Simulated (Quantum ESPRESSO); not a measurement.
# Cr2O3 (Eskolaite): which magnetic order is lowest, part 2 of 3

Does Cr2O3 (Eskolaite) prefer parallel or opposed moments?

Quantum ESPRESSO 7.5; PBEsol with U = 3.5 eV on Cr d (ortho-atomic projectors); plane waves with GBRV 1.5 PBEsol potentials, no spin-orbit coupling.

So far, absolute magnetization (μB): step 2 (start 1: ferro ++++) 12.7.

**3. Run 2, typed as antiferro +−−+**

pw.in reads:

```
&CONTROL
  calculation = 'scf'
  prefix = 'pwscf'
  outdir = './tmp'
  pseudo_dir = './pseudo'
  disk_io = 'nowf'
/
&SYSTEM
  ibrav = 0
  nat = 10
  ntyp = 3
  ecutwfc = 40
  ecutrho = 280
  nbnd = 60
  occupations = 'smearing'
  smearing = 'fd'
  degauss = 0.00367493
  nspin = 2
  starting_magnetization(1) = 0.2143
  starting_magnetization(2) = -0.2143
  starting_magnetization(3) = 0
/
&ELECTRONS
  conv_thr = 2d-08
  electron_maxstep = 150
  mixing_beta = 0.3
/
ATOMIC_SPECIES
Cr1    51.9961 cr_pbesol_v1.5.uspp.F.UPF
Cr2    51.9961 cr_pbesol_v1.5.uspp.F.UPF
O      15.9990 o_pbesol_v1.2.uspp.F.UPF
CELL_PARAMETERS angstrom
   2.4785000000    1.4309626422    4.5307666667
  -2.4785000000    1.4309626422    4.5307666667
   0.0000000000   -2.8619252844    4.5307666667
ATOMIC_POSITIONS crystal
Cr1     0.3474800000    0.3474800000    0.3474800000
Cr2     0.1525200000    0.1525200000    0.1525200000
Cr2     0.6525200000    0.6525200000    0.6525200000
Cr1     0.8474800000    0.8474800000    0.8474800000
O       0.5558000000    0.9442000000    0.2500000000
O       0.2500000000    0.5558000000    0.9442000000
O       0.9442000000    0.2500000000    0.5558000000
O       0.4442000000    0.0558000000    0.7500000000
O       0.7500000000    0.4442000000    0.0558000000
O       0.0558000000    0.7500000000    0.4442000000
K_POINTS automatic
6 6 6 0 0 0
HUBBARD {ortho-atomic}
U Cr1-3d 3.5000
U Cr2-3d 3.5000
```

On the command line:

```sh
$ OMP_NUM_THREADS=1 mpirun -n 4 pw.x -nk 4 -in pw.in > pw.out
```

What it wrote:

```text
[banner, memory and clock lines left out]
Program PWSCF v.7.5 starts

     Message from routine setup:
     using ibrav=0 with symmetry is DISCOURAGED, use correct ibrav instead

     bravais-lattice index     =            0
     lattice parameter (alat)  =      10.1270  a.u.
     unit-cell volume          =     650.6340 (a.u.)^3
     number of atoms/cell      =           10
     number of atomic types    =            3
     number of electrons       =        92.00
     number of Kohn-Sham states=           60
     kinetic-energy cutoff     =      40.0000  Ry
     charge density cutoff     =     280.0000  Ry
     scf convergence threshold =      2.0E-08
     mixing beta               =       0.3000
     number of iterations used =            8  plain     mixing
     Exchange-correlation= SLA  PW   PSX  PSC
                           (   1   4  10   8   0   0   0)
     Hubbard projectors: ortho-atomic
     Hubbard parameters of DFT+U (Dudarev formulation) in eV:
     U(Cr1-3d) =  3.5000
     U(Cr2-3d) =  3.5000

     Internal variables: lda_plus_u =T, lda_plus_u_kind = 0

     Internal variables: orbital_resolved =F, hub_pot_fix =F, apply_U = F

     celldm(1)=  10.126969  celldm(2)=   0.000000  celldm(3)=   0.000000
     celldm(4)=   0.000000  celldm(5)=   0.000000  celldm(6)=   0.000000

     crystal axes: (cart. coord. in units of alat)
               a(1) = (   0.462496   0.267022   0.845456 )
               a(2) = (  -0.462496   0.267022   0.845456 )
               a(3) = (   0.000000  -0.534045   0.845456 )

     reciprocal axes: (cart. coord. in units 2 pi/alat)
               b(1) = (  1.081090  0.624167  0.394264 )
               b(2) = ( -1.081090  0.624167  0.394264 )
               b(3) = (  0.000000 -1.248335  0.394264 )

     PseudoPot. # 1 for Cr read from file:
     cr_pbesol_v1.5.uspp.F.UPF
     Pseudo is Ultrasoft + core correction, Zval = 14.0

     PseudoPot. # 2 for Cr read from file:
     cr_pbesol_v1.5.uspp.F.UPF
     Pseudo is Ultrasoft + core correction, Zval = 14.0

     PseudoPot. # 3 for O  read from file:
     o_pbesol_v1.2.uspp.F.UPF
     Pseudo is Ultrasoft + core correction, Zval =  6.0

     atomic species   valence    mass     pseudopotential
     Cr1              14.00    51.99610     Cr( 1.00)
     Cr2              14.00    51.99610     Cr( 1.00)
     O                 6.00    15.99900     O ( 1.00)

     Starting magnetic structure
     atomic species   magnetization
     Cr1             0.214
     Cr2            -0.214
     O               0.000

      6 Sym. Ops. (no inversion) found ( 3 have fractional translation)

   Cartesian axes

     site n.     atom                  positions (alat units)
         1        Cr1    tau(   1) = (   0.0000000   0.0000000   0.8813373  )
         2        Cr2    tau(   2) = (  -0.0000000   0.0000000   0.3868469  )
         3        Cr2    tau(   3) = (   0.0000000   0.0000000   1.6550312  )
         4        Cr1    tau(   4) = (  -0.0000000  -0.0000000   2.1495216  )
         5        O      tau(   5) = (  -0.1796336   0.2670224   1.4795483  )
         6        O      tau(   6) = (  -0.1414314  -0.2890785   1.4795483  )
         7        O      tau(   7) = (   0.3210650   0.0220561   1.4795483  )
         8        O      tau(   8) = (   0.1796336  -0.2670224   1.0568202  )
         9        O      tau(   9) = (   0.1414314   0.2890785   1.0568202  )
        10        O      tau(  10) = (  -0.3210650  -0.0220561   1.0568202  )

     number of k points=    32  Fermi-Dirac smearing, width (Ry)=  0.0037
                       cart. coord. in units 2pi/alat
        k(    1) = (   0.0000000   0.0000000   0.0000000), wk =   0.0046296
        k(    2) = (   0.0000000  -0.2080558   0.0657107), wk =   0.0277778
        k(    3) = (   0.0000000  -0.4161116   0.1314215), wk =   0.0277778
        k(    4) = (   0.0000000   0.6241674  -0.1971322), wk =   0.0138889
        k(    5) = (  -0.1801816  -0.1040279   0.1314215), wk =   0.0277778
        [... 27 further k-points ...]

     Dense  grid:    51357 G-vectors     FFT dimensions: (  54,  54,  54)

     Smooth grid:    22277 G-vectors     FFT dimensions: (  48,  48,  48)

     Check: negative core charge=   -0.000008
     Generating pointlists ...
     new r_m :   0.1512 (alat units)  1.5312 (a.u.) for type    1
     new r_m :   0.1512 (alat units)  1.5312 (a.u.) for type    2
     new r_m :   0.1512 (alat units)  1.5312 (a.u.) for type    3

     Initial potential from superposition of free atoms

     starting charge      87.9999, renormalised to      92.0000

     negative rho (up, down):  2.248E-04 2.248E-04

     STARTING HUBBARD OCCUPATIONS:

     =================== HUBBARD OCCUPATIONS ===================
     ------------------------ ATOM    1 ------------------------
     Tr[ns(  1)] (up, down, total) =   3.40000  0.00000  3.40000
     Atomic magnetic moment for atom   1 =   3.40000
     [... lines left out ...]
     ------------------------ ATOM    2 ------------------------
     Tr[ns(  2)] (up, down, total) =   0.00000  3.40000  3.40000
     Atomic magnetic moment for atom   2 =  -3.40000
     [... lines left out ...]
     ------------------------ ATOM    3 ------------------------
     Tr[ns(  3)] (up, down, total) =   0.00000  3.40000  3.40000
     Atomic magnetic moment for atom   3 =  -3.40000
     [... lines left out ...]
     ------------------------ ATOM    4 ------------------------
     Tr[ns(  4)] (up, down, total) =   3.40000  0.00000  3.40000
     Atomic magnetic moment for atom   4 =   3.40000
     [... lines left out ...]
     Number of occupied Hubbard levels =   13.6000

     Atomic wfc used for Hubbard projectors are orthogonalized

     Starting wfcs are   64 randomized atomic wfcs

     Self-consistent Calculation

     iteration #  1     ecut=    40.00 Ry     beta= 0.30
     Davidson diagonalization with overlap
     ethr =  1.00E-02,  avg # of iterations =  3.5

     =================== HUBBARD OCCUPATIONS ===================
     ------------------------ ATOM    1 ------------------------
     Tr[ns(  1)] (up, down, total) =   3.21354  0.36889  3.58243
     Atomic magnetic moment for atom   1 =   2.84464
     [... lines left out ...]
     ------------------------ ATOM    2 ------------------------
     Tr[ns(  2)] (up, down, total) =   0.36889  3.21359  3.58248
     Atomic magnetic moment for atom   2 =  -2.84470
     [... lines left out ...]
     ------------------------ ATOM    3 ------------------------
     Tr[ns(  3)] (up, down, total) =   0.36889  3.21359  3.58248
     Atomic magnetic moment for atom   3 =  -2.84470
     [... lines left out ...]
     ------------------------ ATOM    4 ------------------------
     Tr[ns(  4)] (up, down, total) =   3.21354  0.36889  3.58243
     Atomic magnetic moment for atom   4 =   2.84464
     [... lines left out ...]
     Number of occupied Hubbard levels =   14.3298

     negative rho (up, down):  2.603E-03 2.603E-03

     total energy              =    -894.24038106 Ry
     estimated scf accuracy    <       3.80698237 Ry

     total magnetization       =     0.00 Bohr mag/cell
     absolute magnetization    =    11.56 Bohr mag/cell

     iteration #  2     ecut=    40.00 Ry     beta= 0.30
     Davidson diagonalization with overlap
     ethr =  4.14E-03,  avg # of iterations =  2.4

     negative rho (up, down):  4.205E-03 4.205E-03

     total energy              =    -894.89239539 Ry
     estimated scf accuracy    <       0.24382647 Ry

     total magnetization       =    -0.00 Bohr mag/cell
     absolute magnetization    =    12.32 Bohr mag/cell

     [... further iterations left out ...]

     iteration # 12     ecut=    40.00 Ry     beta= 0.30
     Davidson diagonalization with overlap
     ethr =  1.45E-10,  avg # of iterations =  1.1

     negative rho (up, down):  7.923E-03 7.923E-03

     total energy              =    -894.97009289 Ry
     estimated scf accuracy    <       0.00000008 Ry

     total magnetization       =    -0.00 Bohr mag/cell
     absolute magnetization    =    12.40 Bohr mag/cell

     iteration # 13     ecut=    40.00 Ry     beta= 0.30
     Davidson diagonalization with overlap
     ethr =  9.10E-11,  avg # of iterations =  2.0

     negative rho (up, down):  7.923E-03 7.923E-03

     Magnetic moment per site  (integrated on atomic sphere of radius R)
     atom   1 (R=0.151)  charge= 10.8352  magn=  2.4281
     atom   2 (R=0.151)  charge= 10.8352  magn= -2.4281
     atom   3 (R=0.151)  charge= 10.8352  magn= -2.4281
     atom   4 (R=0.151)  charge= 10.8352  magn=  2.4281
     atom   5 (R=0.151)  charge=  5.4691  magn=  0.0000
     atom   6 (R=0.151)  charge=  5.4691  magn=  0.0000
     atom   7 (R=0.151)  charge=  5.4691  magn=  0.0000
     atom   8 (R=0.151)  charge=  5.4691  magn=  0.0000
     atom   9 (R=0.151)  charge=  5.4691  magn=  0.0000
     atom  10 (R=0.151)  charge=  5.4691  magn=  0.0000

     End of self-consistent calculation

     =================== HUBBARD OCCUPATIONS ===================
     ------------------------ ATOM    1 ------------------------
     Tr[ns(  1)] (up, down, total) =   3.56390  0.58707  4.15096
     Atomic magnetic moment for atom   1 =   2.97683
     [... lines left out ...]
     ------------------------ ATOM    2 ------------------------
     Tr[ns(  2)] (up, down, total) =   0.58707  3.56390  4.15097
     Atomic magnetic moment for atom   2 =  -2.97683
     [... lines left out ...]
     ------------------------ ATOM    3 ------------------------
     Tr[ns(  3)] (up, down, total) =   0.58707  3.56390  4.15097
     Atomic magnetic moment for atom   3 =  -2.97683
     [... lines left out ...]
     ------------------------ ATOM    4 ------------------------
     Tr[ns(  4)] (up, down, total) =   3.56390  0.58707  4.15096
     Atomic magnetic moment for atom   4 =   2.97683
     [... lines left out ...]
     Number of occupied Hubbard levels =   16.6039

     [... lines left out ...]
     the Fermi energy is    12.8284 ev

!    total energy              =    -894.97009317 Ry
     estimated scf accuracy    <          6.3E-09 Ry
     smearing contrib. (-TS)   =      -0.00000000 Ry
     internal energy E=F+TS    =    -894.97009317 Ry

     The total energy is F=E-TS. E is the sum of the following terms:
     one-electron contribution =    -365.61873966 Ry
     hartree contribution      =     231.66720904 Ry
     xc contribution           =    -132.75661623 Ry
     ewald contribution        =    -628.76144723 Ry
     Hubbard energy            =       0.49950090 Ry

     total magnetization       =    -0.00 Bohr mag/cell
     absolute magnetization    =    12.40 Bohr mag/cell

     convergence has been achieved in  13 iterations
```

Run time: 88 s. Hardware: 4 MPI ranks of Arm Neoverse V2, shared host; peak memory 0.84 GiB.

Spin moment in the atom's sphere by atom:

| atom | spin moment in the atom's sphere (μB) |
| --- | --- |
| Cr1 | 2.43 |
| Cr2 | -2.43 |
| Cr3 | -2.43 |
| Cr4 | 2.43 |
| O5 | 0.00 |
| O6 | 0.00 |
| O7 | 0.00 |
| O8 | 0.00 |
| O9 | 0.00 |
| O10 | 0.00 |

Read from the output:

```
smearing term TS       : 1.73e-12 eV
magnetization          : 0 μB
absolute magnetization : 12.4 μB
final state            : antiferromagnetic
```

**4. Start 3: antiferro ++−−**

Edit pw.in of step 3 so:

```diff
@@ -37,5 +37,5 @@
 Cr1     0.3474800000    0.3474800000    0.3474800000
-Cr2     0.1525200000    0.1525200000    0.1525200000
+Cr1     0.1525200000    0.1525200000    0.1525200000
 Cr2     0.6525200000    0.6525200000    0.6525200000
-Cr1     0.8474800000    0.8474800000    0.8474800000
+Cr2     0.8474800000    0.8474800000    0.8474800000
 O       0.5558000000    0.9442000000    0.2500000000
```

What it wrote:

```text
     [... lines left out ...]
Program PWSCF v.7.5 starts
     [... lines left out ...]
     number of atoms/cell      =           10
     [... lines left out ...]
     number of electrons       =        92.00
     number of Kohn-Sham states=           60
     kinetic-energy cutoff     =      40.0000  Ry
     charge density cutoff     =     280.0000  Ry
     scf convergence threshold =      2.0E-08
     [... lines left out ...]
      6 Sym. Ops. (no inversion) found ( 3 have fractional translation)
     [... lines left out ...]
     number of k points=    32  Fermi-Dirac smearing, width (Ry)=  0.0037
     [... lines left out ...]
     iteration # 14     ecut=    40.00 Ry     beta= 0.30
     [... lines left out ...]
     Magnetic moment per site  (integrated on atomic sphere of radius R)
     atom   1 (R=0.151)  charge= 10.8364  magn=  2.4267
     atom   2 (R=0.151)  charge= 10.8364  magn=  2.4267
     atom   3 (R=0.151)  charge= 10.8364  magn= -2.4267
     atom   4 (R=0.151)  charge= 10.8364  magn= -2.4267
     atom   5 (R=0.151)  charge=  5.4692  magn= -0.0110
     atom   6 (R=0.151)  charge=  5.4692  magn= -0.0110
     atom   7 (R=0.151)  charge=  5.4692  magn= -0.0110
     atom   8 (R=0.151)  charge=  5.4692  magn=  0.0110
     atom   9 (R=0.151)  charge=  5.4692  magn=  0.0110
     atom  10 (R=0.151)  charge=  5.4692  magn=  0.0110
     [... lines left out ...]
     Tr[ns(  1)] (up, down, total) =   3.56085  0.58896  4.14982
     [... lines left out ...]
     Tr[ns(  2)] (up, down, total) =   3.56085  0.58896  4.14982
     [... lines left out ...]
     Tr[ns(  3)] (up, down, total) =   0.58896  3.56085  4.14982
     [... lines left out ...]
     Tr[ns(  4)] (up, down, total) =   0.58896  3.56085  4.14982
     [... lines left out ...]
     the Fermi energy is    13.0992 ev
!    total energy              =    -894.96034380 Ry
     estimated scf accuracy    <          2.9E-09 Ry
     smearing contrib. (-TS)   =      -0.00000000 Ry
     [... lines left out ...]
     total magnetization       =     0.00 Bohr mag/cell
     absolute magnetization    =    12.33 Bohr mag/cell
     convergence has been achieved in  14 iterations
```

Elapsed: 96 s, on 4 MPI ranks; peak memory 0.71 GiB.

Spin moment in the atom's sphere by atom:

| atom | spin moment in the atom's sphere (μB) |
| --- | --- |
| Cr1 | 2.43 |
| Cr2 | 2.43 |
| Cr3 | -2.43 |
| Cr4 | -2.43 |
| O5 | -0.01 |
| O6 | -0.01 |
| O7 | -0.01 |
| O8 | 0.01 |
| O9 | 0.01 |
| O10 | 0.01 |

Numbers from this step:

- smearing term TS: 1.62e-11 eV
- magnetization: 0 μB
- absolute magnetization: 12.33 μB
- final state: antiferromagnetic

**5. Energies of the orders**

An order is kept where moments of 0.15 μB or more survive with the typed signs; meshes match where a doubled cell samples the same k points as the first cell.

Orders:

| start | final state | typed order kept | energy over the lowest (meV a seeded atom) | largest site moment (μB) | net moment (μB a cell of the first run) | mesh matched | CPU time (s) |
| --- | --- | --- | --- | --- | --- | --- | --- |
| ferro ++++ | ferromagnetic | yes | 39.22 | 2.497 | 12 | yes | 331.4 |
| antiferro +--+ | antiferromagnetic | yes | 0 | 2.428 | 0 | yes | 353.2 |
| antiferro ++-- | antiferromagnetic | yes | 33.16 | 2.427 | 0 | yes | 381.6 |

**6. A Heisenberg model**

E = −Σ J e·e over ordered pairs of unit vectors, so each pair counts twice. As many shells are taken as there are differences of energy, so the couplings are solved for and no residual tests the model; further shells are folded in, and shells whose pairs keep their relative signs in all orders cancel and are not probed. Couplings from the energies:

| pair | distance (Å) | neighbours an atom | J (meV) |
| --- | --- | --- | --- |
| Cr-Cr | 2.65 | 1 | -16.58 |
| Cr-Cr | 2.888 | 3 | -1.01 |

**7. The lowest state again, with its states saved**

Edit pw.in of step 4 so:

```diff
@@ -5,3 +5,3 @@
   pseudo_dir = './pseudo'
-  disk_io = 'nowf'
+  disk_io = 'low'
 /
@@ -9,2 +9,3 @@
   ibrav = 0
+  celldm(1) = 8
   nat = 10
@@ -13,3 +14,3 @@
   ecutrho = 280
-  nbnd = 60
+  nbnd = 64
   occupations = 'smearing'
@@ -31,11 +32,11 @@
 O      15.9990 o_pbesol_v1.2.uspp.F.UPF
-CELL_PARAMETERS angstrom
-   2.4785000000    1.4309626422    4.5307666667
-  -2.4785000000    1.4309626422    4.5307666667
-   0.0000000000   -2.8619252844    4.5307666667
+CELL_PARAMETERS alat
+   0.5854607749856    0.3380159360411    1.0702385168308
+  -0.5854607749856    0.3380159360411    1.0702385168308
+   0.0000000000000   -0.6760318720822    1.0702385168308
 ATOMIC_POSITIONS crystal
 Cr1     0.3474800000    0.3474800000    0.3474800000
-Cr1     0.1525200000    0.1525200000    0.1525200000
+Cr2     0.1525200000    0.1525200000    0.1525200000
 Cr2     0.6525200000    0.6525200000    0.6525200000
-Cr2     0.8474800000    0.8474800000    0.8474800000
+Cr1     0.8474800000    0.8474800000    0.8474800000
 O       0.5558000000    0.9442000000    0.2500000000
```

What it wrote:

```text
     [... lines left out ...]
Program PWSCF v.7.5 starts
     [... lines left out ...]
     number of atoms/cell      =           10
     [... lines left out ...]
     number of electrons       =        92.00
     number of Kohn-Sham states=           64
     kinetic-energy cutoff     =      40.0000  Ry
     charge density cutoff     =     280.0000  Ry
     scf convergence threshold =      2.0E-08
     [... lines left out ...]
      6 Sym. Ops. (no inversion) found ( 3 have fractional translation)
     [... lines left out ...]
     number of k points=    32  Fermi-Dirac smearing, width (Ry)=  0.0037
     [... lines left out ...]
     iteration # 12     ecut=    40.00 Ry     beta= 0.30
     [... lines left out ...]
     Magnetic moment per site  (integrated on atomic sphere of radius R)
     atom   1 (R=0.191)  charge= 10.8353  magn=  2.4281
     atom   2 (R=0.191)  charge= 10.8353  magn= -2.4281
     atom   3 (R=0.191)  charge= 10.8353  magn= -2.4281
     atom   4 (R=0.191)  charge= 10.8353  magn=  2.4281
     atom   5 (R=0.191)  charge=  5.4691  magn=  0.0000
     atom   6 (R=0.191)  charge=  5.4691  magn=  0.0000
     atom   7 (R=0.191)  charge=  5.4691  magn=  0.0000
     atom   8 (R=0.191)  charge=  5.4691  magn=  0.0000
     atom   9 (R=0.191)  charge=  5.4691  magn=  0.0000
     atom  10 (R=0.191)  charge=  5.4691  magn=  0.0000
     [... lines left out ...]
     Tr[ns(  1)] (up, down, total) =   3.56393  0.58708  4.15100
     [... lines left out ...]
     Tr[ns(  2)] (up, down, total) =   0.58707  3.56392  4.15100
     [... lines left out ...]
     Tr[ns(  3)] (up, down, total) =   0.58707  3.56392  4.15100
     [... lines left out ...]
     Tr[ns(  4)] (up, down, total) =   3.56393  0.58708  4.15100
     [... lines left out ...]
     the Fermi energy is    12.3913 ev
!    total energy              =    -894.97009317 Ry
     estimated scf accuracy    <       0.00000001 Ry
     smearing contrib. (-TS)   =      -0.00000000 Ry
     [... lines left out ...]
     total magnetization       =    -0.00 Bohr mag/cell
     absolute magnetization    =    12.40 Bohr mag/cell
     convergence has been achieved in  12 iterations
```

Wall time 89 s (4 MPI ranks); peak memory 0.72 GiB; 5.9 min of CPU time.

This step gave:

- smearing term TS: 4.47e-12 eV
- magnetization: 0 μB
- absolute magnetization: 12.4 μB
- final state: antiferromagnetic
- largest moment: 2.428 μB

[end of part 2 of 3]

[Logs and program files are shortened in this print: banners, set-up blocks, solver, clock and traceback lines can be left out without a mark of their own.]

[Logs are printed without paths, hosts, clocks, repeated set-up lines and the standing remarks that a program may print on its own settings, such as how far it seeks lower states.]

[Hosts, paths, dates, database ids (printed as entryN), source tags and the programs' standing remarks are cut or masked in the printed files.]

[Where a cell is said to come from a database of computed structures, the database is the Materials Project.]
